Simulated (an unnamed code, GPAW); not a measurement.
# STM contrast on a 2-layer slab of Mo(110)

Wanted: filled- and empty-state images of a 2-layer slab of Mo(110), with its work function.

Program: GPAW 26.7.0 and the unnamed code. Level of theory: GPAW, PAW setups; slab in vacuum, in the first sound run; inputs show where later runs differ. Results are calculated unless marked as measured.

## 1. The structure

The cell holds 2 atoms: 2 Mo. Its edges and angles: a = 2.728 Å, b = 2.728 Å, c = 16.227 Å, α = 90.0°, β = 90.0°, γ = 70.5°. Vacuum lies along c.

## 2. Relaxation

The atoms are relaxed first, since the surface dipole, and with it the work function, follows the positions of the outer layers. The lowest 1 atoms are held at bulk positions and keep their forces.

Contents of run.py:

```python
import json
import numpy as np
from ase import Atoms
from ase.constraints import FixAtoms
from ase.optimize import BFGS
from gpaw import GPAW, PW

slab = Atoms(
    ['Mo', 'Mo'],
    positions=[
        [0.00000, 0.00000, 7.00000],
        [2.22739, 0.00000, 9.22739]],
    cell=[[2.22739, -1.575, 0.0], [2.22739, 1.575, 0.0], [0.0, 0.0, 16.22739]],
    pbc=[True, True, False])

slab.calc = GPAW(mode=PW(400), xc='PBE', kpts={'size': (12, 12, 1), 'gamma': True},
                 occupations={'name': 'fermi-dirac', 'width': 0.1}, nbands='160%',
                 convergence={'density': 0.0001}, maxiter=200,
                 poissonsolver={'dipolelayer': 'xy'},
                 symmetry={'tolerance': 1e-3, 'extra_ids': [1, 0]}, txt='slab.txt')
result = {}
slab.set_constraint(FixAtoms([0]))
path = []
opt = BFGS(slab, maxstep=0.2)
opt.attach(lambda: path.append((slab.get_potential_energy(), slab.positions.tolist(), slab.get_forces().tolist())))
result['relaxed'] = bool(opt.run(fmax=0.05, steps=30))
result['path'] = path
energy = slab.get_potential_energy()
fermi = slab.calc.get_fermi_level()
v = slab.calc.get_electrostatic_potential().mean((0, 1)) - fermi
n = slab.calc.get_pseudo_density().mean((0, 1))
L = slab.cell[2, 2]
z = np.arange(len(v)) * L / len(v)
low, high = slab.positions[:, 2].min(), slab.positions[:, 2].max()
below, above = np.interp([low - 4.8, high + 4.8], z, v)
slopes = [np.interp(x, z, np.gradient(v, z)) for x in (low - 4.8, high + 4.8)]
eps = np.array([[slab.calc.get_eigenvalues(k, s) for k in range(len(slab.calc.get_ibz_k_points()))]
                for s in range(slab.calc.get_number_of_spins())]) - fermi
top, bottom = eps[eps < 0].max(), eps[eps > 0].min()
dipole = slab.get_dipole_moment()[2]
print(f'energy {energy:.4f} eV, Fermi level {fermi:.4f} eV, dipole {dipole:.5f} e A')
print(f'potential 4.8 A off the faces, from the Fermi level: lower {below:.4f} eV, upper {above:.4f} eV')
print(f'slope of the potential there: lower {slopes[0]:.5f}, upper {slopes[1]:.5f} eV/A')
print(f'nearest levels on the mesh: {top:.4f} and {bottom:.4f} eV')
print('magnetic moment', round(slab.get_magnetic_moment(), 3))
result.update(energy=energy, fermi=fermi, dipole=dipole, below=below, above=above, slopes=slopes, edges=[top, bottom],
              z=z.tolist(), v=v.tolist(), n=n.tolist(), positions=slab.positions.tolist(),
              forces=slab.get_forces(apply_constraint=False).tolist(), moments=slab.get_magnetic_moments().tolist())
json.dump(result, open('result.json', 'w'))
```

The run is started by

```bash
$ OMP_NUM_THREADS=1 OPENBLAS_NUM_THREADS=1 python run.py
```

What it wrote:

```text
Step          Energy          fmax
BFGS:    0      -20.014319        1.161561
BFGS:    1      -20.033019        1.092298
BFGS:    2      -20.140919        0.140237
BFGS:    3      -20.142043        0.037596
energy -20.1048 eV, Fermi level 0.5713 eV, dipole 0.00000 e A
potential 4.8 A off the faces, from the Fermi level: lower 4.4304 eV, upper 4.4300 eV
slope of the potential there: lower -0.00150, upper 0.00131 eV/A
nearest levels on the mesh: -0.0019 and 0.0024 eV
magnetic moment 0.0
```

The job ended after 2.8 min (1 thread of Arm Neoverse V1, shared host; peak memory 0.19 GiB).

Relaxation path:

```csv
step,energy less that of the first step (eV),largest force (eV/Å)
1,0.0000,1.1616
2,-0.0195,1.0923
3,-0.1329,0.1402
4,-0.1335,0.0376
```

The atoms that moved most (Å):

```csv
atom,dx,dy,dz,length
Mo2,0.000,0.000,-0.194,0.194
```

The relaxed structure:

```cif
data_structure
_symmetry_space_group_name_H-M 'P 1'
_symmetry_Int_Tables_number 1
_cell_length_a 2.7280
_cell_length_b 2.7280
_cell_length_c 16.2274
_cell_angle_alpha 90.000
_cell_angle_beta 90.000
_cell_angle_gamma 70.529
_cell_volume 113.86
loop_
_atom_site_label
_atom_site_type_symbol
_atom_site_fract_x
_atom_site_fract_y
_atom_site_fract_z
_atom_site_occupancy
Mo1 Mo 0.00000 0.00000 0.43137 1
Mo2 Mo 0.50000 0.50000 0.55669 1
```

This step gave:

```
dipole along the normal                    : 2.61e-6 e·Å
levels nearest the Fermi level on the mesh : -0.001931, 0.002444 eV from the Fermi level
upper work function                        : 4.430 eV
lower work function                        : 4.430 eV
```

The electrostatic potential energy of an electron (without an applied field's), less the Fermi level, planar mean by z:

z (Å), electrostatic potential energy of an electron (without an applied field's), less the Fermi level, planar mean (eV) and a bar from the least value:
```
      0.0        4.4 ##############################
      0.5        4.4 ##############################
      1.0        4.4 ##############################
      1.5        4.4 ##############################
      2.0        4.4 ##############################
      2.5        4.4 ##############################
      3.0        4.4 ##############################
      3.5        4.4 ##############################
      4.0        4.4 ##############################
      4.5        4.3 ##############################
      5.0        3.9 ##############################
      5.5        2.7 ############################
      6.0       -1.1 #########################
      6.5      -13.5 #############
      7.0      -28.0 
      7.5      -13.9 #############
      8.0       -3.9 ######################
      8.5      -12.7 ##############
      9.0      -27.9 
      9.5      -14.8 ############
     10.0       -1.6 ########################
     10.5        2.6 ############################
     11.0        3.9 #############################
     11.5        4.3 ##############################
     12.0        4.4 ##############################
     12.5        4.4 ##############################
     13.0        4.4 ##############################
     13.5        4.4 ##############################
     14.0        4.4 ##############################
     14.5        4.4 ##############################
     15.0        4.4 ##############################
     15.5        4.4 ##############################
     16.0        4.4 ##############################
```

Pseudo valence density, planar mean against z:

z (Å), pseudo valence density, planar mean (e/Å³) and a bar:
```
     0.00       0.00 
     0.43       0.00 
     0.87       0.00 
     1.30       0.00 
     1.73       0.00 
     2.16       0.00 
     2.60       0.00 
     3.03       0.00 
     3.46       0.00 
     3.89       0.00 
     4.33       0.00 
     4.76       0.01 
     5.19       0.03 
     5.63       0.07 #
     6.06       0.21 ###
     6.49       0.73 ###########
     6.92       1.95 ##############################
     7.36       1.14 #################
     7.79       0.46 #######
     8.22       0.45 #######
     8.65       1.08 ################
     9.09       1.97 ##############################
     9.52       0.78 ############
     9.95       0.23 ###
    10.39       0.07 #
    10.82       0.03 
    11.25       0.01 
    11.68       0.00 
    12.12       0.00 
    12.55       0.00 
    12.98       0.00 
    13.41       0.00 
    13.85       0.00 
    14.28       0.00 
    14.71       0.00 
    15.15       0.00 
    15.58       0.00 
    16.01       0.00
```

The relaxation lowered the energy of the cell by 0.134 eV (energies extrapolated to zero smearing; the optimiser's log prints free energies). The largest force left on a free atom is 0.038 eV/Å.

## 3. Plane waves, PBE

The work function is the vacuum plateau of the electrostatic potential less the Fermi level; a dipole layer lets the two faces have plateaus of their own.

Changes to run.py since step 2:

```diff
@@ -3,4 +3,3 @@
 from ase import Atoms
-from ase.constraints import FixAtoms
-from ase.optimize import BFGS
+from ase.dft.stm import STM
 from gpaw import GPAW, PW
@@ -11,3 +10,3 @@
         [0.00000, 0.00000, 7.00000],
-        [2.22739, 0.00000, 9.22739]],
+        [2.22739, -0.00000, 9.03355]],
     cell=[[2.22739, -1.575, 0.0], [2.22739, 1.575, 0.0], [0.0, 0.0, 16.22739]],
@@ -17,12 +16,6 @@
                  occupations={'name': 'fermi-dirac', 'width': 0.1}, nbands='160%',
-                 convergence={'density': 0.0001}, maxiter=200,
+                 convergence={'density': 1e-05}, maxiter=200,
                  poissonsolver={'dipolelayer': 'xy'},
-                 symmetry={'tolerance': 1e-3, 'extra_ids': [1, 0]}, txt='slab.txt')
+                 symmetry={'tolerance': 1e-3}, txt='slab.txt')
 result = {}
-slab.set_constraint(FixAtoms([0]))
-path = []
-opt = BFGS(slab, maxstep=0.2)
-opt.attach(lambda: path.append((slab.get_potential_energy(), slab.positions.tolist(), slab.get_forces().tolist())))
-result['relaxed'] = bool(opt.run(fmax=0.05, steps=30))
-result['path'] = path
 energy = slab.get_potential_energy()
@@ -48,2 +41,16 @@
               forces=slab.get_forces(apply_constraint=False).tolist(), moments=slab.get_magnetic_moments().tolist())
+
+# Images need the states of the whole zone, up to time reversal
+slab.calc = slab.calc.fixed_density(symmetry={'point_group': False}, txt='states.txt', nbands='250%',
+                                    convergence={'bands': 'CBM+1.3'})
+stm = STM(slab)
+result['stm'] = []
+for bias in [-1.0, 1.0]:
+    height = high + 3.5
+    current = stm.get_averaged_current(bias, height)
+    x, y, h = stm.scan(bias, current)
+    i, f = divmod(height / L * stm.ldos.shape[2], 1)
+    I = abs((1 - f) * stm.ldos[:, :, int(i)] + f * stm.ldos[:, :, int(i) + 1])
+    print(f'bias {bias} V: mean current at 3.5 A {current:.4e}, corrugation {np.ptp(h):.4f} A')
+    result['stm'].append(dict(bias=bias, current=current, h=(h - high).tolist(), I=I.tolist()))
 json.dump(result, open('result.json', 'w'))
```

What it wrote:

```text
energy -20.1048 eV, Fermi level 0.5712 eV, dipole -0.00002 e A
potential 4.8 A off the faces, from the Fermi level: lower 4.4306 eV, upper 4.4302 eV
slope of the potential there: lower -0.00149, upper 0.00130 eV/A
nearest levels on the mesh: -0.0019 and 0.0024 eV
magnetic moment 0.0
bias -1.0 V: mean current at 3.5 A 1.1906e-04, corrugation 0.0369 A
bias 1.0 V: mean current at 3.5 A 2.9621e-04, corrugation 0.0384 A
```

Elapsed: 98 s, on 1 thread; peak memory 0.32 GiB.

Numbers from this step:

```
dipole along the normal                    : -2.08e-5 e·Å
levels nearest the Fermi level on the mesh : -0.001941, 0.002443 eV from the Fermi level
lower work function                        : 4.431 eV
corrugation -1                             : 0.03689 Å
corrugation 1                              : 0.03839 Å
```

The electrostatic potential energy of an electron (without an applied field's), less the Fermi level, planar mean by z:

```csv
z (Å),"electrostatic potential energy of an electron (without an applied field's), less the Fermi level, planar mean (eV)"
0.0,4.43
0.5,4.43
1.0,4.43
1.5,4.43
2.0,4.43
2.5,4.43
3.0,4.43
3.5,4.42
4.0,4.39
4.5,4.28
5.0,3.92
5.5,2.73
6.0,-1.15
6.5,-13.5
7.0,-28.0
7.5,-13.9
8.0,-3.94
8.5,-12.7
9.0,-27.9
9.5,-14.8
10.0,-1.61
10.5,2.59
11.0,3.87
11.5,4.26
12.0,4.38
12.5,4.42
13.0,4.43
13.5,4.43
14.0,4.43
14.5,4.43
15.0,4.43
15.5,4.43
16.0,4.43
```

Table of pseudo valence density, planar mean by z:

```csv
z (Å),"pseudo valence density, planar mean (e/Å³)"
3,1.3e-4
4,0.00153
5,0.0165
6,0.189
7,1.90
8,0.409
9,1.88
10,0.206
11,0.0179
12,0.00166
13,1.4e-4
```

Tip height over the top atom over a1 and a2. Sample bias -1 V, constant current at the mean current 3.5 Å over the top atom.

Ten even steps from '0' (3.475 Å) to '9' (3.512 Å):
```
65567888899876
65555677899987
76543456789998
87532234679999
98642112467899
88753101246788
88764210124678
88876421013578
99987642112468
89999764322357
78999876543456
67899987765555
66789988887655
66678988898766
```
Columns: a1 from 0 to 0.929; rows upwards: a2 from 0 to 0.929.

Local density of states summed over the bias window over a1 and a2. Sample bias -1 V, constant height 3.5 Å over the top atom.

Values in units of 1e-4 arbitrary, 14 rows by 14 columns:
```
1.2 1.2 1.2 1.2 1.2 1.2 1.2 1.2 1.2 1.2 1.2 1.2 1.2 1.2
1.2 1.2 1.2 1.2 1.2 1.2 1.2 1.2 1.2 1.2 1.2 1.2 1.2 1.2
1.2 1.2 1.2 1.2 1.2 1.2 1.2 1.2 1.2 1.2 1.2 1.2 1.2 1.2
1.2 1.2 1.2 1.2 1.1 1.1 1.1 1.2 1.2 1.2 1.2 1.2 1.2 1.2
1.2 1.2 1.2 1.2 1.1 1.1 1.1 1.1 1.2 1.2 1.2 1.2 1.2 1.2
1.2 1.2 1.2 1.2 1.1 1.1 1.1 1.1 1.1 1.2 1.2 1.2 1.2 1.2
1.2 1.2 1.2 1.2 1.2 1.1 1.1 1.1 1.1 1.1 1.2 1.2 1.2 1.2
1.2 1.2 1.2 1.2 1.2 1.2 1.1 1.1 1.1 1.1 1.1 1.2 1.2 1.2
1.2 1.2 1.2 1.2 1.2 1.2 1.2 1.1 1.1 1.1 1.1 1.2 1.2 1.2
1.2 1.2 1.2 1.2 1.2 1.2 1.2 1.2 1.1 1.1 1.1 1.2 1.2 1.2
1.2 1.2 1.2 1.2 1.2 1.2 1.2 1.2 1.2 1.2 1.2 1.2 1.2 1.2
1.2 1.2 1.2 1.2 1.2 1.2 1.2 1.2 1.2 1.2 1.2 1.2 1.2 1.2
1.2 1.2 1.2 1.2 1.2 1.2 1.2 1.2 1.2 1.2 1.2 1.2 1.2 1.2
1.2 1.2 1.2 1.2 1.2 1.2 1.2 1.2 1.2 1.2 1.2 1.2 1.2 1.2
```
Columns: a1 from 0 to 0.929; rows upwards: a2 from 0 to 0.929.

Tip height over the top atom over a1 and a2. Sample bias 1 V, constant current at the mean current 3.5 Å over the top atom.

Values in Å, 14 rows by 14 columns:
```
3.482 3.484 3.487 3.491 3.495 3.498 3.500 3.500 3.499 3.497 3.494 3.490 3.486 3.483
3.486 3.487 3.489 3.493 3.497 3.501 3.503 3.502 3.501 3.499 3.497 3.493 3.489 3.486
3.490 3.491 3.493 3.495 3.499 3.504 3.506 3.506 3.506 3.504 3.501 3.497 3.493 3.490
3.493 3.495 3.497 3.499 3.501 3.505 3.508 3.510 3.510 3.509 3.506 3.501 3.497 3.494
3.496 3.498 3.501 3.504 3.505 3.508 3.511 3.513 3.513 3.512 3.509 3.504 3.499 3.497
3.498 3.500 3.503 3.506 3.508 3.511 3.515 3.516 3.515 3.513 3.510 3.506 3.501 3.499
3.499 3.500 3.502 3.506 3.510 3.513 3.516 3.519 3.516 3.513 3.510 3.506 3.502 3.500
3.498 3.499 3.501 3.506 3.510 3.513 3.515 3.516 3.515 3.511 3.508 3.506 3.503 3.500
3.496 3.497 3.499 3.504 3.509 3.512 3.513 3.513 3.511 3.508 3.505 3.504 3.501 3.498
3.493 3.494 3.497 3.501 3.506 3.509 3.510 3.510 3.508 3.505 3.501 3.499 3.497 3.495
3.490 3.490 3.493 3.497 3.501 3.504 3.506 3.506 3.506 3.504 3.499 3.495 3.493 3.491
3.486 3.486 3.489 3.493 3.497 3.499 3.501 3.502 3.503 3.501 3.497 3.493 3.489 3.487
3.482 3.483 3.486 3.490 3.494 3.497 3.499 3.500 3.500 3.498 3.495 3.491 3.487 3.484
3.481 3.482 3.486 3.490 3.493 3.496 3.498 3.499 3.498 3.496 3.493 3.490 3.486 3.482
```
Columns: a1 from 0 to 0.929; rows upwards: a2 from 0 to 0.929.

Local density of states summed over the bias window over a1 and a2. Sample bias 1 V, constant height 3.5 Å over the top atom.

Ten even steps from '0' (2.83 × 1e-4 arbitrary) to '9' (3.09 × 1e-4 arbitrary):
```
00123444443210
11234555544321
22334566665432
33445677776543
34556788887644
44567899987654
44567899987654
44567899987654
34467888876554
33456777765443
22345666654332
11234455554321
00123444443210
00123344433210
```
Columns: a1 from 0 to 0.929; rows upwards: a2 from 0 to 0.929.

The potential is flat to 0.001 eV/Å where it is read, so the vacuum is wide enough.

(Part 1 of 2 ends here.)

[Logs are printed without paths, hosts, clocks, repeated set-up lines and the standing remarks that a program may print on its own settings, such as how far it seeks lower states.]

[Hosts, paths, dates, database ids (printed as entryN), source tags and the programs' standing remarks are cut or masked in the printed files.]
